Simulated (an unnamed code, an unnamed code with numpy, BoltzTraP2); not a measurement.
# Carriers in RbCuF2 (invented, alpha-NaFeO2 type), part 2 of 2

Aim: where do the bands of RbCuF2 (invented, alpha-NaFeO2 type) have their extrema, how heavy are electrons and holes, and what Seebeck coefficient follows?

unnamed code; DFT LDA, scalar-relativistic, plane waves, PAW.

So far, gap on the ground-state mesh (eV): step 2 (a first look on a coarse mesh) 0.184; step 3 (rough relaxation) 0.263; step 4 (relaxation) 0.274; step 5 (tight relaxation) 0.276; step 7 (effective masses) 0.276.

## 8. Boltzmann transport at constant relaxation time

The bands are interpolated by star functions and summed on a fine mesh. With rigid bands and one relaxation time τ, the Seebeck coefficient is free of τ and the conductivities scale with it.

This step: DFT LDA, scalar-relativistic, plane waves, PAW (unnamed code with numpy post-processing).

Numbers from this step:

```
hole density-of-states mass at 300 K     : 13.7 m_e, all valleys
electron density-of-states mass at 300 K : 0.558 m_e, all valleys; rough where light
gap used                                 : 0.2761 eV
```

Rigid bands, constant relaxation time; rows that the mesh does not resolve are left out; y agrees with x. Transport, by row, the first 40 of 48 rows:

| T (K) | doping (cm^-3, + holes) | mu - E_VBM (eV) | S x (uV/K) | S z (uV/K) | sigma/tau x (1/(Ω m s)) | sigma/tau z (1/(Ω m s)) | kappa_e/tau x (W/(m K s)) | kappa_e/tau z (W/(m K s)) | S² sigma/tau x (W/(m K² s)) | S² sigma/tau z (W/(m K² s)) | R_H, B along z (cm³/C) | Lorenz number (1e-8 V²/K²) | conductivity mass (m_e) | minority/majority carriers | mean S with tau ~ 1/DOS (uV/K) |
| --- | --- | --- | --- | --- | --- | --- | --- | --- | --- | --- | --- | --- | --- | --- | --- |
| 300 | -1.00e21 | 0.9075 | -16.5 | -16.1 | 4.87e19 | 3.93e19 | 3.55e14 | 2.86e14 | 1.33e10 | 1.02e10 | -0.00624 | 2.43 | 0.618 | 7.20e-16 | -7.9 |
| 300 | -3.00e20 | 0.5667 | -36.4 | -36.4 | 1.59e19 | 1.30e19 | 1.14e14 | 9.23e13 | 2.11e10 | 1.72e10 | -0.0208 | 2.38 | 0.566 | 1.30e-9 | -22.6 |
| 300 | -1.00e20 | 0.4131 | -74.2 | -74.5 | 5.43e18 | 4.40e18 | 3.64e13 | 2.95e13 | 2.99e10 | 2.44e10 | -0.0624 | 2.23 | 0.554 | 1.50e-6 | -51.9 |
| 300 | -3.00e19 | 0.3287 | -144 | -144.4 | 1.63e18 | 1.32e18 | 9.97e12 | 8.05e12 | 3.38e10 | 2.75e10 | -0.208 | 2.04 | 0.554 | 1.30e-4 | -111.1 |
| 300 | -1.00e19 | 0.2837 | -225.5 | -226.5 | 5.45e17 | 4.39e17 | 3.21e12 | 2.54e12 | 2.77e10 | 2.25e10 | -0.622 | 1.95 | 0.554 | 0.0022 | -186.4 |
| 300 | -3.00e18 | 0.2473 | -318.6 | -322.9 | 1.69e17 | 1.35e17 | 1.20e12 | 7.82e11 | 1.71e10 | 1.41e10 | -2.01 | 2.24 | 0.553 | 0.029 | -279.8 |
| 300 | -1.00e18 | 0.222 | -376 | -398.2 | 6.85e16 | 5.42e16 | 1.03e12 | 3.59e11 | 9.68e9 | 8.59e9 | -4.86 | 4.21 | - | 0.19 | -356.8 |
| 300 | -1.00e17 | 0.2027 | -363.9 | -451.4 | 3.52e16 | 2.64e16 | 1.47e12 | 2.64e11 | 4.66e9 | 5.38e9 | -8.86 | 11.1 | - | 0.83 | -418.3 |
| 300 | 1.00e17 | 0.1979 | -340.7 | -461.9 | 3.03e16 | 2.21e16 | 1.66e12 | 2.63e11 | 3.52e9 | 4.72e9 | -9.92 | 14.4 | - | 0.83 | -433.6 |
| 300 | 1.00e18 | 0.179 | -102.8 | -472.7 | 1.96e16 | 1.12e16 | 2.42e12 | 3.40e11 | 2.08e8 | 2.50e9 | -10.9 | 34.1 | - | 0.2 | -492.8 |
| 300 | 3.00e18 | 0.1554 | 383.8 | -289.6 | 2.13e16 | 5.74e15 | 2.24e12 | 5.75e11 | 3.14e9 | 4.82e8 | -2.42 | 34.8 | - | 0.032 | -553 |
| 300 | 1.00e19 | 0.125 | 574.9 | 289 | 5.34e16 | 6.06e15 | 1.10e12 | 5.44e11 | 1.77e10 | 5.06e8 | 0.607 | 8.09 | 7.51 | 0.003 | -471.7 |
| 300 | 3.00e19 | 0.0966 | 517 | 437.4 | 1.55e17 | 1.46e16 | 1.00e12 | 2.77e11 | 4.15e10 | 2.78e9 | 0.276 | 2.34 | 7.8 | 3.40e-4 | 50.2 |
| 300 | 1.00e20 | 0.065 | 418.1 | 369.9 | 5.14e17 | 4.65e16 | 2.44e12 | 2.70e11 | 8.98e10 | 6.36e9 | 0.0855 | 1.6 | 7.87 | 3.00e-5 | 311.8 |
| 300 | 3.00e20 | 0.0354 | 325.1 | 280.8 | 1.52e18 | 1.34e17 | 7.09e12 | 6.33e11 | 1.61e11 | 1.05e10 | 0.0286 | 1.55 | 7.97 | 3.10e-6 | 267.4 |
| 300 | 1.00e21 | 0 | 225.7 | 186.2 | 4.90e18 | 3.91e17 | 2.34e13 | 2.03e12 | 2.49e11 | 1.36e10 | 0.00856 | 1.6 | 8.3 | 2.40e-7 | 177.2 |
| 600 | -1.00e21 | 0.9037 | -32.9 | -32.2 | 4.85e19 | 3.91e19 | 6.93e14 | 5.57e14 | 5.25e10 | 4.07e10 | -0.00625 | 2.38 | 0.621 | 1.00e-7 | -16.1 |
| 600 | -3.00e20 | 0.56 | -70.9 | -70.9 | 1.58e19 | 1.29e19 | 2.13e14 | 1.73e14 | 7.95e10 | 6.46e10 | -0.0208 | 2.24 | 0.57 | 2.60e-4 | -46.3 |
| 600 | -1.00e20 | 0.4003 | -129.6 | -130.9 | 5.49e18 | 4.45e18 | 7.11e13 | 5.48e13 | 9.23e10 | 7.63e10 | -0.0612 | 2.13 | 0.557 | 0.017 | -98.1 |
| 600 | -3.00e19 | 0.3144 | -185.4 | -198.8 | 2.15e18 | 1.72e18 | 4.12e13 | 2.11e13 | 7.39e10 | 6.79e10 | -0.154 | 2.87 | - | 0.23 | -164.3 |
| 600 | -1.00e19 | 0.2853 | -195.6 | -229.1 | 1.47e18 | 1.14e18 | 4.36e13 | 1.50e13 | 5.61e10 | 6.00e10 | -0.22 | 4.18 | - | 0.61 | -195.9 |
| 600 | -3.00e18 | 0.2754 | -194 | -239.8 | 1.28e18 | 9.85e17 | 4.63e13 | 1.36e13 | 4.83e10 | 5.67e10 | -0.247 | 4.98 | - | 0.87 | -207.7 |
| 600 | -1.00e18 | 0.2726 | -192.8 | -242.8 | 1.24e18 | 9.44e17 | 4.72e13 | 1.32e13 | 4.60e10 | 5.57e10 | -0.255 | 5.25 | - | 0.95 | -211.1 |
| 600 | -1.00e17 | 0.2713 | -192.1 | -244.2 | 1.22e18 | 9.27e17 | 4.76e13 | 1.31e13 | 4.49e10 | 5.52e10 | -0.258 | 5.37 | - | 1 | -212.6 |
| 600 | 1.00e17 | 0.2711 | -191.9 | -244.5 | 1.21e18 | 9.23e17 | 4.77e13 | 1.30e13 | 4.47e10 | 5.51e10 | -0.259 | 5.4 | - | 1 | -213 |
| 600 | 1.00e18 | 0.2698 | -191.2 | -245.8 | 1.19e18 | 9.06e17 | 4.82e13 | 1.29e13 | 4.36e10 | 5.47e10 | -0.262 | 5.53 | - | 0.95 | -214.5 |
| 600 | 3.00e18 | 0.2671 | -189.2 | -248.7 | 1.15e18 | 8.69e17 | 4.92e13 | 1.26e13 | 4.12e10 | 5.37e10 | -0.27 | 5.83 | - | 0.87 | -217.9 |
| 600 | 1.00e19 | 0.258 | -179.2 | -258.2 | 1.02e18 | 7.54e17 | 5.32e13 | 1.18e13 | 3.29e10 | 5.03e10 | -0.294 | 7.02 | - | 0.63 | -229.5 |
| 600 | 3.00e19 | 0.2355 | -124.9 | -279 | 7.93e17 | 5.25e17 | 6.51e13 | 1.08e13 | 1.24e10 | 4.09e10 | -0.334 | 11.1 | - | 0.28 | -259.5 |
| 600 | 1.00e20 | 0.1875 | 140.6 | -271.3 | 6.68e17 | 2.49e17 | 7.71e13 | 1.36e13 | 1.32e10 | 1.83e10 | -0.179 | 17.7 | - | 0.048 | -324.9 |
| 600 | 3.00e20 | 0.1321 | 332.5 | -25.6 | 1.23e18 | 1.60e17 | 4.80e13 | 1.87e13 | 1.36e11 | 1.05e8 | 0.0012 | 7.32 | 9.76 | 0.0059 | -371.1 |
| 600 | 1.00e21 | 0.0673 | 291.5 | 221.8 | 3.70e18 | 2.82e17 | 3.77e13 | 1.16e13 | 3.14e11 | 1.39e10 | 0.00726 | 1.89 | 11 | 5.20e-4 | -174.5 |
| 900 | -1.00e21 | 0.8971 | -49 | -47.9 | 4.81e19 | 3.88e19 | 1.00e15 | 8.01e14 | 1.16e11 | 8.91e10 | -0.00625 | 2.31 | 0.626 | 7.00e-5 | -24.7 |
| 900 | -3.00e20 | 0.5517 | -99.4 | -100.1 | 1.60e19 | 1.30e19 | 3.17e14 | 2.47e14 | 1.58e11 | 1.30e11 | -0.0204 | 2.18 | 0.575 | 0.02 | -68.6 |
| 900 | -1.00e20 | 0.4132 | -140.9 | -151 | 7.34e18 | 5.88e18 | 1.85e14 | 1.09e14 | 1.46e11 | 1.34e11 | -0.0445 | 2.59 | - | 0.26 | -116.6 |
| 900 | -3.00e19 | 0.3667 | -150.6 | -175.2 | 5.30e18 | 4.15e18 | 1.82e14 | 7.92e13 | 1.20e11 | 1.27e11 | -0.0605 | 3.34 | - | 0.69 | -141.3 |
| 900 | -1.00e19 | 0.3546 | -150.9 | -182 | 4.85e18 | 3.77e18 | 1.86e14 | 7.31e13 | 1.10e11 | 1.25e11 | -0.0654 | 3.67 | - | 0.88 | -148.5 |
| 900 | -3.00e18 | 0.3506 | -150.7 | -184.3 | 4.71e18 | 3.64e18 | 1.88e14 | 7.12e13 | 1.07e11 | 1.24e11 | -0.0671 | 3.8 | - | 0.96 | -151 |
| 900 | -1.00e18 | 0.3494 | -150.6 | -184.9 | 4.67e18 | 3.61e18 | 1.88e14 | 7.07e13 | 1.06e11 | 1.23e11 | -0.0676 | 3.84 | - | 0.99 | -151.7 |
| 900 | -1.00e17 | 0.3489 | -150.6 | -185.2 | 4.65e18 | 3.59e18 | 1.88e14 | 7.04e13 | 1.05e11 | 1.23e11 | -0.0678 | 3.86 | - | 1 | -152.1 |

Mean of the diagonal. Table of Seebeck coefficient by p-type doping:

| p-type doping (cm^-3) | 300 K (μV/K) | 600 K (μV/K) | 900 K (μV/K) |
| --- | --- | --- | --- |
| 1.0e17 | -381 | -209 | -162 |
| 1.0e18 | -226 | -209 | -162 |
| 3.0e18 | 159 | -209 | -162 |
| 1.0e19 | 480 | -206 | -163 |
| 3.0e19 | 490 | -176 | -163 |
| 1.0e20 | 402 | 3.3 | -155 |
| 3.0e20 | 310 | 213 | -82.5 |
| 1.0e21 | 212 | 268 | 97.9 |

The density of states has structure finer than the step of the table below, so its rows give means over 0.1 eV, whole bins alone (the curve runs from -1.5 to 1.76 eV). Peaks (eV: height): -1.20: 11.4, -1.00: 22.0, -0.82: 26.1, -0.40: 18.9, -0.16: 14.8.

The density of states by energy, zero at the valence-band maximum; means over each step:

| energy (eV) | density of states (states/eV/cell) |
| --- | --- |
| -1.4 | 0.213 |
| -1.3 | 5.27 |
| -1.2 | 10.5 |
| -1.1 | 4.47 |
| -1.0 | 15.4 |
| -0.9 | 12.8 |
| -0.8 | 11.3 |
| -0.7 | 0 |
| -0.6 | 0 |
| -0.5 | 0.600 |
| -0.4 | 12.0 |
| -0.3 | 7.37 |
| -0.2 | 11.1 |
| -0.1 | 7.43 |
| 0.0 | 1.55 |
| 0.1 | 0 |
| 0.2 | 0 |
| 0.3 | 0.0221 |
| 0.4 | 0.0559 |
| 0.5 | 0.0768 |
| 0.6 | 0.0932 |
| 0.7 | 0.110 |
| 0.8 | 0.127 |
| 0.9 | 0.145 |
| 1.0 | 0.160 |
| 1.1 | 0.180 |
| 1.2 | 0.199 |
| 1.3 | 0.221 |
| 1.4 | 0.243 |
| 1.5 | 0.271 |
| 1.6 | 0.302 |
| 1.7 | 0.340 |

The hot, lightly doped rows show conduction by both carriers. Its onset is set by the gap, which a semilocal level does not get right.

Settings: bands on 18×18×18 points, 3239 star functions (5 a point), sums on 120×120×120; no shift of the gap.

The thermal density-of-states mass of electrons, 0.56 mₑ, agrees with 0.56 mₑ from the curvature and the valley count.

## 9. The same bands in BoltzTraP2

A public code on the same bands checks the own sums.

This step: DFT LDA, scalar-relativistic, plane waves, PAW; rigid bands, constant relaxation time (BoltzTraP2 26.3.1).

Launch:

```
btp2 -vv -n 2 interpolate -m 5 -e -0.1 -E 0.1 boltztrap.boltztrap
btp2 -vv -n 2 integrate interpolation.bt2 200:900:200
```

Wall time 6.1 s (2 threads of Arm Neoverse V2, shared host); peak memory 0.67 GiB.

Resolved: 1.6 or more steps of the interpolation mesh to the thermal or Fermi wavevector, and some 400 points in the thermal shell; interpolated between the rows of .condtens and .halltens to the stated doping; y agrees with x. Transport, by row, the first 40 of 48 rows:

| T (K) | doping (cm^-3, + holes) | mu - E_VBM (eV) | S x (uV/K) | S z (uV/K) | sigma/tau x (1/(Ω m s)) | sigma/tau z (1/(Ω m s)) | kappa_e/tau x (W/(m K s)) | kappa_e/tau z (W/(m K s)) | R_H xyz, B along z (cm³/C) | resolved by the mesh |
| --- | --- | --- | --- | --- | --- | --- | --- | --- | --- | --- |
| 200 | -1.00e21 | 0.909 | -15.3 | -14.4 | 4.60e19 | 3.94e19 | 2.45e14 | 1.93e14 | -0.00661 | yes |
| 200 | -3.00e20 | 0.5691 | -35 | -24.9 | 1.58e19 | 1.29e19 | 7.81e13 | 6.35e13 | -0.0211 | yes |
| 200 | -1.00e20 | 0.415 | -50.4 | -50.3 | 5.55e18 | 4.35e18 | 2.40e13 | 2.03e13 | -0.0612 | no |
| 200 | -3.00e19 | 0.3349 | -108 | -105 | 1.66e18 | 1.33e18 | 6.94e12 | 5.70e12 | -0.205 | no |
| 200 | -1.00e19 | 0.2968 | -182.1 | -178 | 5.52e17 | 4.55e17 | 2.15e12 | 1.76e12 | -0.616 | no |
| 200 | -1.00e18 | 0.2478 | -369 | -367.3 | 5.48e16 | 4.55e16 | 2.08e11 | 1.64e11 | -6.21 | no |
| 200 | 1.00e18 | 0.1115 | 756.3 | 662.3 | 5.91e15 | 7.02e14 | 3.38e10 | 1.23e10 | 8.12 | yes |
| 200 | 1.00e19 | 0.0717 | 565.4 | 512.7 | 5.88e16 | 6.80e15 | 1.93e11 | 1.70e10 | 0.842 | yes |
| 200 | 3.00e19 | 0.0526 | 471.1 | 418.7 | 1.76e17 | 2.02e16 | 5.75e11 | 4.80e10 | 0.281 | yes |
| 200 | 1.00e20 | 0.0313 | 368.4 | 315.9 | 5.83e17 | 6.59e16 | 1.91e12 | 1.58e11 | 0.0843 | yes |
| 200 | 3.00e20 | 0.0107 | 276.7 | 223.8 | 1.72e18 | 1.85e17 | 5.69e12 | 4.72e11 | 0.0282 | yes |
| 200 | 1.00e21 | -0.0155 | 181.4 | 129.7 | 5.45e18 | 4.98e17 | 1.87e13 | 1.55e12 | 0.00854 | yes |
| 400 | -1.00e21 | 0.9069 | -23.7 | -22.1 | 4.81e19 | 3.93e19 | 4.78e14 | 3.78e14 | -0.00631 | yes |
| 400 | -3.00e20 | 0.5655 | -50 | -49 | 1.60e19 | 1.30e19 | 1.48e14 | 1.21e14 | -0.0208 | yes |
| 400 | -1.00e20 | 0.4092 | -94.1 | -95.4 | 5.40e18 | 4.35e18 | 4.68e13 | 3.79e13 | -0.0626 | yes |
| 400 | -3.00e19 | 0.3201 | -172.8 | -172.9 | 1.66e18 | 1.33e18 | 1.33e13 | 1.05e13 | -0.205 | no |
| 400 | -1.00e19 | 0.2708 | -247.5 | -252.3 | 5.98e17 | 4.81e17 | 6.29e12 | 3.76e12 | -0.564 | yes |
| 400 | -1.00e18 | 0.2286 | -279.5 | -335.5 | 2.16e17 | 1.66e17 | 7.31e12 | 1.69e12 | -1.47 | no |
| 400 | 1.00e18 | 0.2158 | -247.9 | -358.2 | 1.62e17 | 1.18e17 | 8.97e12 | 1.53e12 | -1.83 | no |
| 400 | 1.00e19 | 0.1802 | 78.6 | -363.5 | 1.04e17 | 4.73e16 | 1.32e13 | 2.03e12 | -1.47 | yes |
| 400 | 3.00e19 | 0.1451 | 418.7 | -100.5 | 1.59e17 | 2.71e16 | 9.18e12 | 3.15e12 | -0.0321 | yes |
| 400 | 1.00e20 | 0.1036 | 438.2 | 295.2 | 4.64e17 | 4.14e16 | 5.50e12 | 2.19e12 | 0.0733 | yes |
| 400 | 3.00e20 | 0.0647 | 357.2 | 312.8 | 1.36e18 | 1.08e17 | 8.78e12 | 1.42e12 | 0.0279 | yes |
| 400 | 1.00e21 | 0.0196 | 257.7 | 230.4 | 4.41e18 | 3.28e17 | 2.62e13 | 2.51e12 | 0.00842 | yes |
| 600 | -1.00e21 | 0.9039 | -33.5 | -32.5 | 4.84e19 | 3.92e19 | 6.95e14 | 5.57e14 | -0.00626 | yes |
| 600 | -3.00e20 | 0.5603 | -71.5 | -71.4 | 1.59e19 | 1.29e19 | 2.12e14 | 1.72e14 | -0.0208 | yes |
| 600 | -1.00e20 | 0.4001 | -129 | -131 | 5.48e18 | 4.42e18 | 7.15e13 | 5.50e13 | -0.0614 | yes |
| 600 | -3.00e19 | 0.3144 | -184.4 | -197.9 | 2.16e18 | 1.72e18 | 4.13e13 | 2.12e13 | -0.154 | yes |
| 600 | -1.00e19 | 0.286 | -194.7 | -227.3 | 1.49e18 | 1.16e18 | 4.35e13 | 1.52e13 | -0.217 | no |
| 600 | -1.00e18 | 0.2726 | -192.3 | -241.7 | 1.24e18 | 9.46e17 | 4.71e13 | 1.33e13 | -0.254 | no |
| 600 | 1.00e18 | 0.2699 | -190.4 | -244.6 | 1.20e18 | 9.08e17 | 4.81e13 | 1.30e13 | -0.261 | no |
| 600 | 1.00e19 | 0.2575 | -177.7 | -257.7 | 1.02e18 | 7.48e17 | 5.34e13 | 1.18e13 | -0.294 | yes |
| 600 | 3.00e19 | 0.2354 | -123.9 | -277.8 | 7.96e17 | 5.26e17 | 6.51e13 | 1.08e13 | -0.332 | yes |
| 600 | 1.00e20 | 0.1876 | 139.4 | -270.3 | 6.69e17 | 2.50e17 | 7.71e13 | 1.36e13 | -0.179 | yes |
| 600 | 3.00e20 | 0.1322 | 331.6 | -26.2 | 1.23e18 | 1.60e17 | 4.82e13 | 1.87e13 | 6.72e-4 | yes |
| 600 | 1.00e21 | 0.0673 | 291.4 | 221.2 | 3.70e18 | 2.83e17 | 3.78e13 | 1.17e13 | 0.00724 | yes |
| 800 | -1.00e21 | 0.8997 | -44 | -42.9 | 4.83e19 | 3.89e19 | 9.04e14 | 7.24e14 | -0.00625 | yes |
| 800 | -3.00e20 | 0.5539 | -91.3 | -91.6 | 1.58e19 | 1.29e19 | 2.77e14 | 2.21e14 | -0.0206 | yes |
| 800 | -1.00e20 | 0.4027 | -142.1 | -149.3 | 6.36e18 | 5.11e18 | 1.32e14 | 8.41e13 | -0.052 | yes |
| 800 | -3.00e19 | 0.3454 | -159.3 | -183.4 | 4.00e18 | 3.14e18 | 1.23e14 | 5.34e13 | -0.0809 | yes |

Where its mesh resolves the carriers it lies within 2 µV/K of the own sums, in the mean over directions.

## 10. Transport again, with the gap or the interpolation changed

Another number of star functions tests whether the interpolation has settled.

This step: DFT LDA, scalar-relativistic, plane waves, PAW (unnamed code with numpy post-processing).

This step gave:

```yaml
electron_density_of_states_mass_at_300_k: 0.56 m_e, all valleys; rough where light
```

Mean of the diagonal. The Seebeck coefficient by n-type doping:

| n-type doping (cm^-3) | 300 K (μV/K) | 600 K (μV/K) | 900 K (μV/K) |
| --- | --- | --- | --- |
| 1.0e17 | -393 | -209 | -162 |
| 1.0e18 | -384 | -209 | -162 |
| 3.0e18 | -321 | -209 | -162 |
| 1.0e19 | -226 | -207 | -161 |
| 3.0e19 | -144 | -190 | -159 |
| 1.0e20 | -73.9 | -130 | -144 |
| 3.0e20 | -36.8 | -70.9 | -99.6 |
| 1.0e21 | -15.4 | -32.7 | -48.7 |

Mean of the diagonal. Table of Seebeck coefficient by p-type doping:

| p-type doping (cm^-3) | 300 K (μV/K) | 600 K (μV/K) | 900 K (μV/K) |
| --- | --- | --- | --- |
| 1.0e17 | -381 | -209 | -162 |
| 1.0e18 | -226 | -209 | -162 |
| 3.0e18 | 159 | -209 | -162 |
| 1.0e19 | 480 | -206 | -163 |
| 3.0e19 | 490 | -176 | -163 |
| 1.0e20 | 402 | 3.1 | -155 |
| 3.0e20 | 310 | 213 | -82.4 |
| 1.0e21 | 212 | 268 | 97.9 |

The hot, lightly doped rows show conduction by both carriers. Its onset is set by the gap, which a semilocal level does not get right.

Settings: bands on 18×18×18 points, 678 star functions (1 a point), sums on 70×70×70; no shift of the gap.

For p-type 1e18 cm⁻³ at 900 K the Seebeck coefficient goes from -162 to -162 µV/K.

## 11. Results

```json
{"gap": "0.276 eV, indirect", "valence-band maximum": "T", "conduction-band minimum": "Γ", "electron masses (mₑ)": "0.521, 0.522, 0.649", "hole masses along [100], from the top branch down (mₑ)": "6.18, 1.55", "hole masses along [001], from the top branch down (mₑ)": "15.2, 15.2", "Seebeck coefficient at 300 K, n-type 1e19 cm⁻³ (x, y, z)": "-226, -226, -226 µV/K", "Seebeck coefficient at 300 K, p-type 1e19 cm⁻³ (x, y, z)": "575, 575, 289 µV/K"}
```

RbCuF2 (invented, alpha-NaFeO2 type) has an indirect gap of 0.28 eV at this level, from T to Γ. The valence top is 2-fold degenerate, so holes have several branches whose masses depend on direction. At 1e20 cm⁻³ and 300 K the power factor over τ is larger for holes, by a factor of 2.2; equal relaxation times are assumed, which favours heavy bands. At low doping and high temperature, carriers excited across this gap cut the Seebeck coefficient and raise the Lorenz number. BoltzTraP2 and the finer own interpolation differ by 1 µV/K in the median over 9 shared points, 1 at most. Holes this heavy tend to trap themselves as small polarons, for which band transport fails. Semilocal functionals usually give gaps that are too small, and light masses that are too light along with them. Spin–orbit coupling is left out, which can shift and split bands of the heavier elements. The structure was built on a prototype and is not known to exist; its stability against other structures was not tested. The strained cells run in the unnamed code gave a negative elastic constant or turned metallic, so no strain derivatives are taken from them. An elastic constant combination is negative: this structure is mechanically unstable. Heavy hole masses rest on level differences of a few meV, which the changing plane-wave count disturbs at this cutoff; they can be off by a quarter.

[Launcher and loader lines and one remark on files are left out of these logs.]

[Logs are printed without paths, hosts, clocks, repeated set-up lines and the standing remarks that a program may print on its own settings, such as how far it seeks lower states.]

[Hosts, paths, dates, database ids (printed as entryN), source tags and the programs' standing remarks are cut or masked in the printed files.]
